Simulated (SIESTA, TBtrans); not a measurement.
# Transport through 5 atomic layers of AlAs(001), As-terminated, between Al(100) leads (relaxed at zero bias, lead layers held), first of a series, part 4 of 4

Aim: the trend of the conductance over a series that starts from 5 atomic layers of AlAs(001), As-terminated, between Al(100) leads (relaxed at zero bias, lead layers held). The current runs along the third cell vector; the first and last atoms are layers of the leads.

SIESTA 5.4.2 and TBtrans 5.4.2; PBE, numerical atomic orbitals (DZP), PseudoDojo norm-conserving files converted to PSML; Green functions with half-infinite leads (the session's first sound run).

So far, conductance (G₀): step 5 (transmission at zero bias, 31 atoms) 0.282; step 7 (35 atoms, case layers 9) 0.0261; step 8 (39 atoms, case layers 13) 0.00194; step 10 (47 atoms, case layers 21) 3.0e-5.

### Step 12. T(E) at 0 V, 31 atoms: kpar = [18, 18]

This step: PBE, numerical atomic orbitals (DZP), PseudoDojo norm-conserving files converted to PSML; Hamiltonian of the periodic cell between leads' self-energies (TBtrans 5.4.2).

System of this step: 5 atomic layers of AlAs(001), As-terminated, between Al(100) leads as built, then relaxed. The cell holds 31 atoms: 28 Al and 3 As. Its edges and angles: a = 4.040 Å, b = 4.040 Å, c = 32.862 Å, α = 90.0°, β = 90.0°, γ = 90.0°. Regions: left electrode layer, 8 atoms (8 Al); scattering region, 15 atoms (12 Al and 3 As); right electrode layer, 8 atoms (8 Al). The structure's axis is c.

Changed here: layers 5; transverse k mesh 18×18. Tunnelling and scattering vary across the zone, so the transverse mesh is tested.

The input, TBT.fdf:

```
TS.Voltage 0 eV
TBT.HS DEV.TSHS
%block TBT.k
  18 0 0 0.0
  0 18 0 0.0
  0 0 1 0.0
%endblock TBT.k
%block TBT.Contour.line
  from -1.02 eV to 1.02 eV
  delta 0.04 eV
  method mid-rule
%endblock TBT.Contour.line
TBT.T.Bulk true
TBT.DOS.Gf true
TBT.T.Eig 0
TBT.Elecs.Eta 0.0001 eV
%include DEV.fdf
```

Started as:

```console
$ OMP_NUM_THREADS=1 mpirun -n 4 tbtrans TBT.fdf > s0.v0.tbt0.out
```

Output:

```text
[set-up: chosen lines alone; mixer, timer, moment and ruler lines and repeats of a warning are left out throughout]
                           *  WELCOME TO TBtrans  *
reinit: Reading from file TBT.fdf
reinit: System Label: DEV
tbt: Number of transport k-points = 164
tbt: Electronic temperature (reference)             =  300.0000 K
tbt: No applied bias
tbt:           >> Electrodes <<
tbt: >> Left
tbt:   Chemical shift                               =    0.000000 eV
tbt:   Electronic temperature                       =  300.000000 K
[...]
tbt:   Electronic temperature                       =  300.000000 K
tbt:   Electrode self-energy imaginary Eta          =  0.1000E-03 eV
ts:              >> TBtrans contour <<
 Left principal cell is perfect!
 Right principal cell is perfect!
Region (15): [A]-device
  [ 9 -- 23 ]
  [ 1 -- 8 ]
  [ 9 -- 14 ]
  [ 24 -- 31 ]
  [ 17 -- 23 ]
Region (3): [TRI] device region
tbt: [memory] sum of electrode and sparse: 22.693 MB
tbt: Estimated file size of DEV.TBT.nc: 13.443 MB
[...]
Currents (ensure entire Fermi function window):
Left -> Right, V [V] / I [A]:  0.00000     V /  0.00000     A
Left -> Right, V [V] / P [W]:  0.00000     V /  0.00000     W
```

Wall time 5.6 min (4 MPI ranks of Arm Neoverse V1, shared host); peak memory 0.29 GiB.

One spin. Table of transmission by energy, zero at the Fermi level:

energy (eV), transmission and a bar from the least value:
```
   -1.000      0.186 #
   -0.960      0.184 #
   -0.880      0.181 #
   -0.840      0.182 #
   -0.800      0.182 #
   -0.720      0.173 
   -0.680      0.175 
   -0.640      0.180 #
   -0.560      0.195 ##
   -0.520      0.198 ##
   -0.440      0.227 ####
   -0.400      0.223 ####
   -0.360      0.217 ###
   -0.280      0.218 ###
   -0.240      0.217 ###
   -0.200      0.219 ###
   -0.120      0.271 #######
   -0.080      0.273 #######
   -0.040      0.291 ########
    0.000      0.310 ##########
    0.040      0.331 ###########
    0.080      0.338 ############
    0.120      0.346 ############
    0.200      0.362 #############
    0.240      0.388 ###############
    0.280      0.388 ###############
    0.360      0.407 #################
    0.400      0.409 #################
    0.440      0.424 ##################
    0.520      0.444 ###################
    0.560      0.462 #####################
    0.640      0.482 ######################
    0.680      0.496 #######################
    0.720      0.513 ########################
    0.800      0.541 ##########################
    0.840      0.561 ############################
    0.880      0.576 #############################
    0.960      0.594 ##############################
    1.000      0.595 ##############################
```

The conductance is 0.309 G0, 9.8 % over that of the case layers 5. By hand: Mott's formula S = −(π²k²T/3e) d ln T/dE has the factor 7.33 µV/K × eV at 300 K; T(−0.05 eV) = 0.2864 and T(+0.05 eV) = 0.3326 give a slope of 1.50 per eV and S ≈ -11.0 µV/K, against -9.63 from the full integral. Per area that is a resistance of 0.00681 Ω µm², or 6.15 fΩ m² once the contact resistance of the lead's 3.192 channels (thermal mean) is taken off.

### Step 13. The series together

Results by setting:

```
                             case  conductance (G₀)
                         layers 5            0.2818
                         layers 9           0.02615
                        layers 13          0.001937
                        layers 17           1.76e-4
                        layers 21           2.98e-5
layers 5; transverse k mesh 18×18            0.3093
```

The runs together. Transmission against energy, zero at the Fermi level:

```
energy (eV)  layers 5  layers 9  layers 13  layers 17  layers 21  layers 5; transverse k mesh 18×18
     -1.000     0.197    0.0163    0.00250     5.8e-4     3.5e-4                              0.186
     -0.960     0.214    0.0170    0.00235     5.0e-4     2.7e-4                              0.184
     -0.840     0.192    0.0135    0.00167     2.8e-4     1.3e-4                              0.182
     -0.720     0.176    0.0225    0.00130     3.5e-4     6.5e-5                              0.173
     -0.560     0.175    0.0104     7.1e-4     8.5e-5     3.1e-5                              0.195
     -0.440     0.213    0.0167     8.2e-4     1.3e-4     2.3e-5                              0.227
     -0.280     0.264    0.0325    0.00347     4.0e-4     5.4e-5                              0.218
     -0.160     0.281    0.0381    0.00397     2.5e-4     2.0e-5                              0.237
      0.000     0.266    0.0213    0.00173     1.5e-4     2.9e-5                              0.310
      0.160     0.323    0.0343    0.00348     3.7e-4     6.7e-5                              0.353
      0.280     0.366    0.0437    0.00606    0.00105     4.7e-4                              0.388
      0.320     0.437    0.0513     0.0103    0.00258    0.00193                              0.403
      0.440     0.391    0.0694     0.0186     0.0115     0.0312                              0.424
      0.560     0.437     0.118     0.0598     0.0413     0.0298                              0.462
      0.720     0.525     0.171      0.119     0.0923     0.0435                              0.513
      0.840     0.565     0.184      0.135     0.0960      0.154                              0.561
      0.960     0.599     0.229      0.160      0.136      0.120                              0.594
      1.000     0.577     0.231      0.151      0.166      0.135                              0.595
```

### Step 14. What came out

| Item | Value |
| --- | --- |
| conductance, layers 5 | 0.282 G₀ |
| conductance, layers 5; transverse k mesh 18×18 | 0.309 G₀ |
| largest force component left on a free atom in the relaxation shown, at its settings | 0.0710 eV/Å |

The conductance goes from 0.282 to 3.0e-5 G0 as the number of layers goes from 5 to 21, falling at every step. Members on another transverse mesh than the first are left out of the fit. Past the first member it decays as exp(−βx) with β = 0.625 per layer. By hand from the second and last members: ln(0.0261 / 1.8e-4) / (17 − 9) = 0.625. In the case layers 5 the junction passes 8.7 % of what the lead's channels allow. In the case layers 17 T(E) doesn't run one way near the Fermi level; it lies from 1.4e-4 to 2.6e-4 within 0.08 eV. T(E) is not on one transverse mesh throughout (12×12, 8×8 and 18×18), so differences between cases hold the meshes' errors too. The barrier is strained to the lead's lattice, with one termination and registry; semilocal functionals give it too small a gap. Of the session's 24 records, 13 are not shown: repeated electrode runs and relaxations, cycles of the same form as earlier ones, some side tests of settings, or summaries that rest on unsound runs.

[Logs are printed without paths, hosts, clocks, repeated set-up lines and the standing remarks that a program may print on its own settings, such as how far it seeks lower states.]

[Hosts, paths, dates, database ids (printed as entryN), source tags and the programs' standing remarks are cut or masked in the printed files.]

[The hand estimate by Mott's formula is printed only where it lies within 25 % of the full integral.]
